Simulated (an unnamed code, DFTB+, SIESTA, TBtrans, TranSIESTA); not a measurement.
# Green-function transport: ethenedithiolate between two Pt chains (relaxed at zero bias, lead layers held)

Aim: how much does the transmission of ethenedithiolate between two Pt chains (relaxed at zero bias, lead layers held) hang on the level of theory, and what does each level cost? The current runs along the third cell vector; the first and last atoms are layers of the leads.

Main program and level: SIESTA 5.4.2, the unnamed code, TranSIESTA 5.4.2, TBtrans 5.4.2 and DFTB+ 25.1; PBE, numerical atomic orbitals (DZP), PseudoDojo norm-conserving files converted to PSML; other levels are named step by step, in the first sound run; inputs show where later runs differ.

## 1. Set-up

The cell holds 18 atoms: 12 Pt, 2 S, 2 H and 2 C. Cell: a = 9.389 Å, b = 9.000 Å, c = 34.225 Å, α = 90.0°, β = 90.0°, γ = 90.0°. Regions: left electrode layer, 4 atoms (4 Pt); scattering region, 10 atoms (4 Pt, 2 S, 2 H and 2 C); right electrode layer, 4 atoms (4 Pt). Vacuum lies along a and b. The structure's axis is c.

## 2. Relaxing the channel

Contact distances set the coupling to the leads, so they are relaxed before any transport step; the lead layers are held so that they stay copies of the electrode cell.

Input file RELAX.fdf:

```
SystemLabel RELAX
NumberOfAtoms 18
NumberOfSpecies 4
%block ChemicalSpeciesLabel
  1 78 Pt
  2 16 S
  3 1 H
  4 6 C
%endblock ChemicalSpeciesLabel
LatticeConstant 1.0 Ang
%block LatticeVectors
  9.389356 0.000000 0.000000
  0.000000 9.000000 0.000000
  0.000000 0.000000 34.225454
%endblock LatticeVectors
AtomicCoordinatesFormat Ang
%block AtomicCoordinatesAndAtomicSpecies
  4.694678 4.500000 1.200000 1
  4.694678 4.500000 3.600000 1
  4.694678 4.500000 6.000000 1
  4.694678 4.500000 8.400000 1
  4.694678 4.500000 10.800000 1
  4.694678 4.500000 13.200000 1
  3.567219 4.500004 15.261877 2
  6.139356 4.500004 16.570689 3
  4.052535 4.500004 16.923354 4
  5.336822 4.500003 17.302100 4
  3.250001 4.500004 17.654766 3
  5.822137 4.500004 18.963577 2
  4.694678 4.500000 21.025454 1
  4.694678 4.500000 23.425454 1
  4.694678 4.500000 25.825454 1
  4.694678 4.500000 28.225454 1
  4.694678 4.500000 30.625454 1
  4.694678 4.500000 33.025454 1
%endblock AtomicCoordinatesAndAtomicSpecies
XC.Functional GGA
XC.Authors PBE
PAO.BasisSize DZP
PAO.EnergyShift 0.01 Ry
PAO.SplitNorm 0.15
Mesh.Cutoff 300 Ry
ElectronicTemperature 800 K
Spin non-polarized
MaxSCFIterations 100
SCF.MustConverge false
SCF.DM.Tolerance 0.0002
SCF.H.Tolerance 0.002 eV
SCF.Mixer.Method Pulay
SCF.Mixer.Weight 0.1
SCF.Mixer.History 10
WriteMullikenPop 1
%block kgrid.MonkhorstPack
  1 0 0 0.0
  0 1 0 0.0
  0 0 3 0.0
%endblock kgrid.MonkhorstPack
MD.TypeOfRun Broyden
MD.Steps 40
MD.MaxForceTol 0.05 eV/Ang
MD.MaxDispl 0.15 Ang
Geometry.Must.Converge false
WriteForces true
WriteMDXmol true
%block Geometry.Constraints
  atom [1 -- 4]
  atom [15 -- 18]
%endblock Geometry.Constraints
```

The run is started by

```
OMP_NUM_THREADS=1 mpirun -n 2 siesta RELAX.fdf > relax.out
```

The program printed:

```text
[set-up: chosen lines alone; mixer, timer, moment and ruler lines and repeats of a warning are left out throughout]
                           *  WELCOME TO SIESTA  *
reinit: Reading from file RELAX.fdf
reinit: System Label: RELAX
Semicore shell(s) with  8 electrons included in the valence for Pt
%block PAO.Basis                 # Define Basis set
# WARNING: This information might be incomplete!
Pt                    5                    # Species label, number of l-shells
 n=5   0   1                         # n, l, Nzeta
   2.496
   1.000
 n=6   0   2                         # n, l, Nzeta
   6.393      4.658
   1.000      1.000
 n=5   1   1                         # n, l, Nzeta
   2.949
   1.000
 n=6   1   1                         # n, l, Nzeta
   6.393
   1.000
 n=5   2   2                         # n, l, Nzeta
   4.859      3.270
   1.000      1.000
S                     2                    # Species label, number of l-shells
 n=3   0   2                         # n, l, Nzeta
   4.449      3.085
   1.000      1.000
 n=3   1   2 P   1                   # n, l, Nzeta, Polarization, NzetaPol
   5.501      3.851
   1.000      1.000
H                     1                    # Species label, number of l-shells
 n=1   0   2 P   1                   # n, l, Nzeta, Polarization, NzetaPol
   5.233      3.529
   1.000      1.000
C                     2                    # Species label, number of l-shells
 n=2   0   2                         # n, l, Nzeta
   4.484      3.048
   1.000      1.000
 n=2   1   2 P   1                   # n, l, Nzeta, Polarization, NzetaPol
   5.436      3.692
   1.000      1.000
%endblock PAO.Basis
siesta: System type = chain
initatomlists: Number of atoms, orbitals, and projectors:     18   290   446
redata: Spin configuration                          = none
redata: Mesh Cutoff                                 =   300.0000 Ry
redata: Max. number of SCF Iter                     =      100
Total number of electrons:   238.000000
siesta: k-grid: Number of k-points = 2
  [ 1 -- 4 ]
  [ 15 -- 18 ]
                        Begin Broyden opt. move =      0
Attempting to read DM from file... Failed...
InitMesh: MESH = 100 x 96 x 360 = 3456000
InitMesh: Mesh cutoff (required, used) =   300.000   305.780 Ry
[...]
iscf     Eharris(eV)        E_KS(eV)     FreeEng(eV)     dDmax    Ef(eV) dHmax(eV)
   scf:    1   -43073.764724   -43392.217146   -43392.764388  1.927520 -1.701545 40.165601
   scf:    2   -41253.638908   -42830.386387   -42830.729432  2.067405 -2.244574114.612312
   scf:    3   -42661.307899   -43400.145228   -43400.647848  1.685517 -2.844140 50.339004
   scf:    4   -43398.731681   -43496.629201   -43496.986742  0.900191 -3.612325 25.293816
   scf:    5   -43546.292279   -43532.659534   -43532.973752  0.438019 -3.943450  8.765056
   scf:    6   -43538.811297   -43538.831918   -43539.176827  0.254369 -4.338669  7.338814
   scf:    7   -43523.024336   -43533.791851   -43534.246727  0.378231 -5.003036 12.897678
   scf:    8   -43540.476131   -43542.007163   -43542.387707  0.177373 -5.025883  3.432051
   scf:    9   -43490.596325   -43526.961696   -43527.397385  0.221208 -5.011902 15.657642
   scf:   10   -43544.483081   -43537.310735   -43537.717541  0.112021 -5.029245  7.979100
   scf:   11   -43544.155277   -43542.726224   -43543.110901  0.099360 -5.035068  1.757244
   scf:   12   -43542.402689   -43542.787007   -43543.182192  0.032013 -5.039303  1.999204
[... 244 or more further cycles, with the geometry moves between them ...]
   scf:   12   -43544.128837   -43544.128810   -43544.556256  0.000336 -5.014515  0.034439
   scf:   13   -43544.128658   -43544.128774   -43544.556340  0.000545 -5.014639  0.002009
   scf:   14   -43544.128782   -43544.128778   -43544.556341  0.000061 -5.014664  0.000978
SCF Convergence by DM+H criterion
max |DM_out - DM_in|         :     0.0000612647
max |H_out - H_in|      (eV) :     0.0009780534
SCF cycle converged after 14 iterations
[...]
siesta: E_KS(eV) =           -43544.1288
[...]
Max    0.054625    constrained
[...]
Begin Broyden opt. move =     21
[...]
InitMesh: MESH = 100 x 96 x 360 = 3456000
InitMesh: Mesh cutoff (required, used) =   300.000   305.780 Ry
[...]
iscf     Eharris(eV)        E_KS(eV)     FreeEng(eV)     dDmax    Ef(eV) dHmax(eV)
   scf:    1   -43544.129109   -43544.127965   -43544.554828  0.002426 -5.015345  0.149194
   scf:    2   -43525.857556   -43538.060916   -43538.513823  0.120600 -5.001134  8.716632
   scf:    3   -43544.305743   -43544.128206   -43544.556128  0.120103 -5.014659  0.082164
   scf:    4   -43544.127421   -43544.128445   -43544.555850  0.002181 -5.014562  0.122247
   scf:    5   -43544.128679   -43544.129080   -43544.556283  0.001627 -5.014534  0.067405
   scf:    6   -43544.128803   -43544.129071   -43544.556549  0.001120 -5.014606  0.005981
   scf:    7   -43544.129087   -43544.129080   -43544.556551  0.000103 -5.014575  0.003743
   scf:    8   -43544.129088   -43544.129084   -43544.556553  0.000066 -5.014582  0.002143
   scf:    9   -43544.129080   -43544.129083   -43544.556553  0.000050 -5.014592  0.001544
SCF Convergence by DM+H criterion
max |DM_out - DM_in|         :     0.0000495395
max |H_out - H_in|      (eV) :     0.0015439169
SCF cycle converged after 9 iterations
[...]
siesta: E_KS(eV) =           -43544.1291
[...]
Max    0.047182    constrained
[...]
outcoor: Relaxed atomic coordinates (Ang):
[...]
siesta: Final energy (eV):
siesta:  Band Struct. =   -7595.970494
siesta:       Kinetic =   12665.363300
siesta:       Hartree =   32943.149896
siesta:         Edftu =       0.000000
siesta:       Eso     =       0.000000
siesta:    Ext. field =       0.000000
siesta:         Exch. =   -7560.233062
siesta:         Corr. =    -479.726064
siesta:     Bulk bias =       0.000000
siesta:   Exch.-corr. =   -8039.959126
siesta:  Ion-electron =  -80308.054742
siesta:       Ion-ion =    -804.628411
siesta:       Ekinion =       0.000000
siesta: D3 dispersion =       0.000000
siesta:         Total =  -43544.129083
siesta:         Fermi =      -5.014592
siesta: Atomic forces (eV/Ang):
siesta:      1   -0.063153   -0.000000    0.118939
siesta:      2   -0.027893    0.000000    0.100514
siesta:      3   -0.125001    0.000000    0.114759
siesta:      4    0.240294    0.000001    0.531614
siesta:      5   -0.047182   -0.000000   -0.012441
siesta:      6   -0.027420    0.000000    0.021267
siesta:      7   -0.016040    0.000002    0.014533
siesta:      8    0.007229   -0.000001   -0.017462
siesta:      9    0.004684    0.000001   -0.015798
siesta:     10   -0.004622    0.000001    0.016373
siesta:     11   -0.007205   -0.000002    0.017312
siesta:     12    0.015604    0.000001   -0.014287
siesta:     13    0.028085    0.000001   -0.021232
siesta:     14    0.046714   -0.000000    0.012365
siesta:     15   -0.240134    0.000000   -0.532354
siesta:     16    0.124984    0.000000   -0.115544
siesta:     17    0.027921    0.000000   -0.100490
siesta:     18    0.063142   -0.000000   -0.118172
siesta: ----------------------------------------
siesta:    Tot    0.000009    0.000004   -0.000104
[...]
WARNING: BASIS_ENTHALPY and BASIS_HARRIS_ENTHALPY files are deprecated. They will be removed in future releases.
[...]
Mulliken Atomic Populations:
Atom #   charge [q] valence [e]  Species
     1    -0.006350   18.006350  Pt
     2     0.005014   17.994986  Pt
     3    -0.020326   18.020326  Pt
     4    -0.014774   18.014774  Pt
     5    -0.010101   18.010101  Pt
     6    -0.036825   18.036825  Pt
     7     0.054855    5.945145  S
     8    -0.190758    1.190758  H
     9     0.219271    3.780729  C
    10     0.219272    3.780728  C
    11    -0.190755    1.190755  H
    12     0.054860    5.945140  S
    13    -0.036769   18.036769  Pt
    14    -0.009987   18.009987  Pt
    15    -0.014740   18.014740  Pt
    16    -0.020391   18.020391  Pt
    17     0.004907   17.995093  Pt
    18    -0.006404   18.006404  Pt
--------------------
 Total    -0.000000
[...]
Job completed
Job completed
```

The job ended after 14 min (2 MPI ranks of Intel Xeon Platinum 8559C (Emerald Rapids), shared host; peak memory 0.92 GiB).

Step by step:

```
step  energy less that of the first step (eV)
   1                                   0.0000
   2                                  -0.2904
   3                                  -0.4026
   4                                  -0.4916
   5                                  -0.5900
   6                                  -0.7474
   7                                  -0.7928
   8                                  -0.8545
   9                                  -0.8702
  10                                  -0.5606
  11                                  -1.0302
  12                                  -0.9948
  13                                  -1.0328
  14                                  -1.0350
  15                                  -1.0545
  16                                  -1.0897
  17                                  -1.1161
  18                                  -1.1404
  19                                  -1.1296
  20                                  -1.1396
  21                                  -1.1443
```

The atoms that moved most (Å):

```
atom      dx     dy      dz  length
Pt14   0.635  0.000   0.034   0.636
 Pt5  -0.635  0.000  -0.034   0.636
  H8   0.118  0.000   0.408   0.425
 H11  -0.118  0.000  -0.408   0.425
 S12  -0.182  0.000   0.254   0.313
  S7   0.182  0.000  -0.254   0.313
 C10  -0.057  0.000   0.214   0.222
  C9   0.057  0.000  -0.214   0.222
```

Numbers from this step:

```yaml
free_energy: -43544.5566 eV
fermi_energy: -5.015 eV
orbitals: 290
largest_force_component_on_a_free_atom: 0.04718 eV/Å
geometry_steps: 22
```

The path lists 21 of the run's 22 geometries; the energy of the last one is missing from the table. From the first geometry to the last the energy changes by -1.14 eV.

(Part 1 of 5 ends here.)

[Logs are printed without paths, hosts, clocks, repeated set-up lines and the standing remarks that a program may print on its own settings, such as how far it seeks lower states.]

[Hosts, paths, dates, database ids (printed as entryN), source tags and the programs' standing remarks are cut or masked in the printed files.]

[The hand estimate by Mott's formula is printed only where it lies within 25 % of the full integral.]
